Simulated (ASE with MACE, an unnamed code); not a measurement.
# Which site? Al in place of Cu in Σ13 (320)[001] symmetric tilt boundary in Cu with 13 % Al, 5 of 10 solute atoms at the boundaries (76 atoms), part 2 of 3

Aim: make Al in place of Cu at several sites of Σ13 (320)[001] symmetric tilt boundary in Cu with 13 % Al, 5 of 10 solute atoms at the boundaries (76 atoms), relax each, and compare their energies.

unnamed code; Kohn-Sham DFT, PBE, PAW (set soft_2), plane waves.

So far. Step 2 (Single point at the start): The r.m.s. force at the start is 0.054 eV/Å. Step 3 (Relaxation): The relaxation converged after 5 steps, 0.101 eV below its start, with a largest force component of 0.018 eV/Å.

### Step 5. Al on a site of Cu, site Cu60

The site has 10 bonded neighbours (Al2Cu8) at 2.53 Å on average, in the upper grain. The change is made in the relaxed cell and the atoms are relaxed again.

Contents of input.yaml:

```yaml
crystal:
  lattice:
    - [7.36996, 0.0, 0.0]
    - [1.84249, 6.64319, 0.0]
    - [0.0, 0.0, 19.8096]
  atoms:
    [... atom lines 1 to 56 left out ...]
    - { symbol: Cu, position: [0.91292, 0.3097, 0.44134] }
    - { symbol: Cu, position: [0.512, 0.92425, 0.50401] }
    - { symbol: Cu, position: [0.62044, 0.51512, 0.50153] }
    - { symbol: Al, position: [0.89125, 0.45651, 0.93939] }
    - { symbol: Al, position: [0.99693, 0.0627, 0.93208] }
    - { symbol: Cu, position: [0.58294, 0.68943, 0.90902] }
    - { symbol: Cu, position: [0.67864, 0.29731, 0.87351] }
    [... atom lines 64 to 76 left out ...]
kpoints:
  mp_grid: { grid: [2, 2, 1] }
hamiltonian:
  xc: pbe
scf:
  occupations: { method: fermi_dirac, width: 0.1 }
output:
  forces: true
  eigenvalues: true
relax:
  f_tol: 0.05
  max_steps: 90
```

The run is started by

```console
$ dft run input.yaml --threads 5 --pin off --max-ram 81920MiB --backend cuda --events-out ev --progress --plain --runs-dir out
```

Numbers of over 12 decimals in the logs are rounded to 6 here.

The program printed:

```text
[...]
GPU FFT provider: cuFFT
GPU libraries: cuBLAS 13.8.2, cuFFT 12.4.0, cuSOLVER 12.3.4
Crystal: 76 atoms, lattice volume = 969.879 Å³
Basis set: ecut = 420 eV, 18961 PW (Γ), exchange–correlation on 100×96×270 points (8 copies of the dense FFT grid, shifted against one another)
Bands: 761, of which v1, the nominal top of the filled ones, is band 634 counted from 1 (633 counted from 0)
Symmetry: 1 space group operations
[...]
k-points: 4
[...]
GPU buffer pool allocated for 324000 grid points (all kernels)
[...]
SCF iter   1: F=—  HF=-436550.947399 eV  |F-HF|=—  |Δ(HF+E_count)|=         —  Δρ=5.17e-3  dr2=2.99e0  ethr=1.77e-3  ⟨swp⟩=5.0  Hψ=10645  notcnv=0  defer=247
[...]
SCF iter   7: F=—  HF=-436550.880277 eV  |F-HF|=—  |Δ(HF+E_count)|=   1.59e-5  Δρ=5.74e-5  dr2=6.95e-5  ethr=3.99e-8  ⟨swp⟩=2.0  Hψ=3982  notcnv=0  defer=304
SCF iter   8: F=-436550.880255 eV  HF=-436550.880271 eV  |F-HF|=1.54e-5  |Δ(HF+E_count)|=   6.87e-6  Δρ=1.71e-5  dr2=1.62e-5  ethr=4.93e-9  ⟨swp⟩=7.8  Hψ=12595  notcnv=0
SCF 1 converged in 8 iterations: F = -436550.880255 eV  dr2 = 1.62e-5
[...]
relax step   1: F+E_penalty+E_count = -436550.88025524 eV  Δ(F+E_penalty+E_count) = +0.000e0 eV  max|allowed force component| = 9.796e-1 eV/Å  Δτ_max = 0.0000 Å  (8 SCF iters, dr2 threshold 6.25e-5 eV, accepted)
[...]
relax step   2: F+E_penalty+E_count = -436550.98621158 eV  Δ(F+E_penalty+E_count) = -1.060e-1 eV  max|allowed force component| = 5.264e-1 eV/Å  Δτ_max = 0.0652 Å  (6 SCF iters, dr2 threshold 6.00e-5 eV, accepted)
[...]
relax step   3: F+E_penalty+E_count = -436551.07545819 eV  Δ(F+E_penalty+E_count) = -8.925e-2 eV  max|allowed force component| = 1.253e-1 eV/Å  Δτ_max = 0.2000 Å  (9 SCF iters, dr2 threshold 1.73e-5 eV, accepted)
[...]
relax step   4: F+E_penalty+E_count = -436551.08402259 eV  Δ(F+E_penalty+E_count) = -8.564e-3 eV  max|allowed force component| = 7.514e-2 eV/Å  Δτ_max = 0.0410 Å  (10 SCF iters, accepted)
[...]
relax step   5: F+E_penalty+E_count = -436551.08551980 eV  Δ(F+E_penalty+E_count) = -1.497e-3 eV  max|allowed force component| = 1.090e-2 eV/Å  Δτ_max = 0.0197 Å  (8 SCF iters, accepted)
SCF converged after 8 iterations
Free energy (F): -436551.085520 eV
[...]
Internal energy: -436550.403137 eV  (E = F + TS)
E sigma→0 (E₀):  -436550.744328 eV
Entropy (-TS):   -0.682383 eV (-8.979 meV/atom)
Fermi energy:    14.714462 eV
[...]
Σ components = -436551.085520   (vs F -436551.085520, Δ=0.00e0)
--- Forces (eV/Å), atoms counted from 1 ---
  atom   1  Cu     0.00192577     0.00196109     0.00286577
  atom   2  Cu     0.00071967    -0.00077758    -0.00401990
  atom   3  Cu    -0.00327647    -0.00181394    -0.00114108
  atom   4  Cu    -0.00042548     0.00010856     0.00077659
[...]
atom  76  Cu    -0.00010852     0.00044198     0.00102321
  max |Σ_I F_I| component: 1.81e-5 eV/Å
--- Band table (eV) ---
[...]
--- Relaxed structure (5 steps of the walk, 5 accepted, 0 SCFs on fresh bases) ---
  F+E_penalty+E_count = -436551.08551980 eV   max|allowed force component| = 1.090e-2 eV/Å
  atoms:
    - { symbol: Cu, position: [0.183318, 0.264359, 0.998804] }
    - { symbol: Cu, position: [0.296109, 0.835625, 0.998956] }
    - { symbol: Cu, position: [0.376802, 0.466883, 0.057970] }
    - { symbol: Cu, position: [0.470354, 0.077286, 0.065364] }
[...]
- { symbol: Cu, position: [0.922602, 0.294820, 0.559949] }
```

The job ended after 9.2 s (1 × NVIDIA H100 80GB HBM3 with 5 threads of AMD EPYC 7R13 (Zen 3), shared host; peak memory 1.6 GiB).

That memory is the host's; the program planned 18.7 GiB on the GPU.

The relaxation converged after 5 steps, 0.205 eV below its start, with a largest force component of 0.011 eV/Å.

The surroundings of the Al atom, after relaxation, nearest first, numbered as they follow in the input and with coordinates relative to it.

```csv
atom,x,y,z,distance (Å),bonds
Al60,0.00,0.00,0.00,0.00,10
Cu41,-0.14,-0.18,2.34,2.35,10
Cu65,-0.06,0.32,-2.41,2.43,12
Cu24,1.88,1.35,-0.80,2.45,11
Cu62,-1.97,1.35,-0.69,2.49,11
Cu25,1.74,-1.26,-1.35,2.54,12
Cu63,-1.84,-1.25,-1.29,2.57,12
Cu1,1.73,-1.53,1.14,2.58,11
Cu40,-0.11,2.34,1.14,2.61,13
Al39,-2.03,-1.56,1.19,2.82,11
Al61,0.00,-2.88,-0.17,2.89,12
```

The column of bonds counts only the pairs Cu-Cu within 3.12 Å, Cu-Al within 3.12 Å, Al-Al within 3.12 Å; other neighbours, such as metal atoms beside each other in a compound, aren't counted, and periodic images can show an atom twice.

The largest move is 0.26 Å, by Al60.

### Step 6. Al on a site of Cu, site Cu50

The site has 12 bonded neighbours (Al5Cu7) at 2.64 Å on average, in the lower grain. 

input.yaml, the sections that differ from step 5:

```yaml
crystal:
  lattice:
    - [7.36996, 0.0, 0.0]
    - [1.84249, 6.64319, 0.0]
    - [0.0, 0.0, 19.8096]
  atoms:
    [... atom lines 1 to 46 left out ...]
    - { symbol: Cu, position: [0.95932, 0.15664, 0.19414] }
    - { symbol: Al, position: [0.53436, 0.78834, 0.22449] }
    - { symbol: Al, position: [0.65146, 0.38148, 0.24741] }
    - { symbol: Al, position: [0.74529, 0.00374, 0.27331] }
    - { symbol: Al, position: [0.85264, 0.6297, 0.30293] }
    - { symbol: Cu, position: [0.93876, 0.2316, 0.32158] }
    - { symbol: Cu, position: [0.52856, 0.8569, 0.35696] }
    [... atom lines 54 to 76 left out ...]
# kpoints, hamiltonian, scf, output, relax: as in step 5
```

The program printed:

```text
[...]
GPU FFT provider: cuFFT
GPU libraries: cuBLAS 13.8.2, cuFFT 12.4.0, cuSOLVER 12.3.4
Crystal: 76 atoms, lattice volume = 969.879 Å³
Basis set: ecut = 420 eV, 18961 PW (Γ), exchange–correlation on 100×96×270 points (8 copies of the dense FFT grid, shifted against one another)
Bands: 761, of which v1, the nominal top of the filled ones, is band 634 counted from 1 (633 counted from 0)
Symmetry: 1 space group operations
[...]
k-points: 4
[...]
GPU buffer pool allocated for 324000 grid points (all kernels)
[...]
SCF iter   1: F=—  HF=-436550.487438 eV  |F-HF|=—  |Δ(HF+E_count)|=         —  Δρ=4.70e-3  dr2=1.75e0  ethr=1.77e-3  ⟨swp⟩=5.0  Hψ=10685  notcnv=0  defer=247
[...]
SCF iter   7: F=—  HF=-436550.445785 eV  |F-HF|=—  |Δ(HF+E_count)|=   1.19e-5  Δρ=5.71e-5  dr2=8.70e-5  ethr=4.20e-8  ⟨swp⟩=2.2  Hψ=4215  notcnv=0  defer=305
SCF iter   8: F=-436550.445762 eV  HF=-436550.445777 eV  |F-HF|=1.52e-5  |Δ(HF+E_count)|=   7.40e-6  Δρ=1.89e-5  dr2=1.57e-5  ethr=4.93e-9  ⟨swp⟩=8.0  Hψ=12888  notcnv=0
SCF 1 converged in 8 iterations: F = -436550.445762 eV  dr2 = 1.57e-5
[...]
relax step   1: F+E_penalty+E_count = -436550.44576211 eV  Δ(F+E_penalty+E_count) = +0.000e0 eV  max|allowed force component| = 9.022e-1 eV/Å  Δτ_max = 0.0000 Å  (8 SCF iters, dr2 threshold 6.25e-5 eV, accepted)
[...]
relax step   2: F+E_penalty+E_count = -436550.60842330 eV  Δ(F+E_penalty+E_count) = -1.627e-1 eV  max|allowed force component| = 4.113e-1 eV/Å  Δτ_max = 0.0672 Å  (6 SCF iters, dr2 threshold 5.09e-5 eV, accepted)
[...]
relax step   3: F+E_penalty+E_count = -436550.62606033 eV  Δ(F+E_penalty+E_count) = -1.764e-2 eV  max|allowed force component| = 1.761e-1 eV/Å  Δτ_max = 0.1674 Å  (10 SCF iters, dr2 threshold 1.06e-5 eV, accepted)
[...]
relax step   4: F+E_penalty+E_count = -436550.66803591 eV  Δ(F+E_penalty+E_count) = -4.198e-2 eV  max|allowed force component| = 4.170e-2 eV/Å  Δτ_max = 0.0647 Å  (9 SCF iters, dr2 threshold 5.68e-6 eV, accepted)
[...]
relax step   5: F+E_penalty+E_count = -436550.66803948 eV  Δ(F+E_penalty+E_count) = -3.571e-6 eV  max|allowed force component| = 4.168e-2 eV/Å  Δτ_max = 0.0000 Å  (6 SCF iters, accepted)
SCF converged after 6 iterations
Free energy (F): -436550.668039 eV
[...]
Internal energy: -436550.029071 eV  (E = F + TS)
E sigma→0 (E₀):  -436550.348555 eV
Entropy (-TS):   -0.638968 eV (-8.407 meV/atom)
Fermi energy:    14.729337 eV
[...]
Σ components = -436550.668039   (vs F -436550.668039, Δ=0.00e0)
--- Forces (eV/Å), atoms counted from 1 ---
  atom   1  Cu     0.00028364    -0.00054458     0.00147738
  atom   2  Cu    -0.00263211     0.00049284     0.00271882
  atom   3  Cu    -0.00195319     0.00307676    -0.00060338
  atom   4  Cu     0.00049385     0.00223519     0.00314606
[...]
atom  76  Cu    -0.00177230    -0.00328204    -0.00297145
  max |Σ_I F_I| component: 1.85e-6 eV/Å
--- Band table (eV) ---
[...]
--- Relaxed structure (5 steps of the walk, 5 accepted, 0 SCFs on fresh bases) ---
  F+E_penalty+E_count = -436550.66803948 eV   max|allowed force component| = 4.168e-2 eV/Å
  atoms:
    - { symbol: Cu, position: [0.187037, 0.262567, 0.998039] }
    - { symbol: Cu, position: [0.295701, 0.840099, 0.997432] }
    - { symbol: Cu, position: [0.375158, 0.471178, 0.056718] }
    - { symbol: Cu, position: [0.472791, 0.082869, 0.064085] }
[...]
- { symbol: Cu, position: [0.924290, 0.294493, 0.560367] }
```

Wall time 9.2 s (1 × NVIDIA H100 80GB HBM3 with 5 threads); peak memory 1.6 GiB.

That memory is the host's; the program planned 18.7 GiB on the GPU.

The relaxation converged after 5 steps, 0.222 eV below its start, with a largest force component of 0.042 eV/Å.

The surroundings of the Al atom, after relaxation, nearest first, numbered as they follow in the input and with coordinates relative to it.

```csv
atom,x,y,z,distance (Å),bonds
Al50,0.00,0.00,0.00,0.00,12
Cu52,1.76,1.52,0.86,2.48,12
Cu10,1.70,-1.51,-1.16,2.56,12
Cu47,1.70,0.99,-1.69,2.60,12
Cu15,1.76,-0.92,1.69,2.61,12
Al51,-0.03,-2.59,0.47,2.63,12
Al49,-0.15,2.57,-0.64,2.65,12
Cu53,-1.97,-0.95,1.50,2.65,12
Cu55,-0.17,0.54,2.61,2.67,11
Cu9,-1.92,0.98,-1.65,2.72,12
Al14,-2.14,1.53,0.91,2.79,12
Al48,-2.10,-1.46,-1.15,2.80,12
Al45,-0.07,-0.53,-2.94,2.99,12
```

The column of bonds counts only the pairs Cu-Cu within 3.12 Å, Cu-Al within 3.12 Å, Al-Al within 3.12 Å; other neighbours, such as metal atoms beside each other in a compound, aren't counted, and periodic images can show an atom twice.

The largest move is 0.17 Å, by Al50.

### Step 7. Al on a site of Cu, site Cu43

The site has 11 bonded neighbours (Al2Cu9) at 2.64 Å on average, in the lower grain. 

Input and log are left out; they have the form of those shown for this kind of step.

Wall time 7.3 s (1 × NVIDIA H100 80GB HBM3 with 5 threads of AMD EPYC 7R13 (Zen 3), shared host); peak memory 1.6 GiB; 19 s of CPU time.

That memory is the host's; the program planned 18.7 GiB on the GPU.

The relaxation converged after 4 steps, 0.153 eV below its start, with a largest force component of 0.034 eV/Å.

### Step 8. Al on a site of Cu, site Cu42

The site has 12 bonded neighbours (Al3Cu9) at 2.63 Å on average, in the lower grain. 

Input and log are left out; they have the form of those shown for this kind of step.

Wall time 8.4 s (1 × NVIDIA H100 80GB HBM3 with 5 threads of AMD EPYC 7R13 (Zen 3), shared host); peak memory 1.6 GiB.

That memory is the host's; the program planned 18.7 GiB on the GPU.

The relaxation converged after 4 steps, 0.198 eV below its start, with a largest force component of 0.022 eV/Å.

(Part 2 of 3 ends here.)

[Logs are printed without paths, hosts, clocks, repeated set-up lines and the standing remarks that a program may print on its own settings, such as how far it seeks lower states.]

[Hosts, paths, dates, database ids (printed as entryN), source tags and the programs' standing remarks are cut or masked in the printed files.]
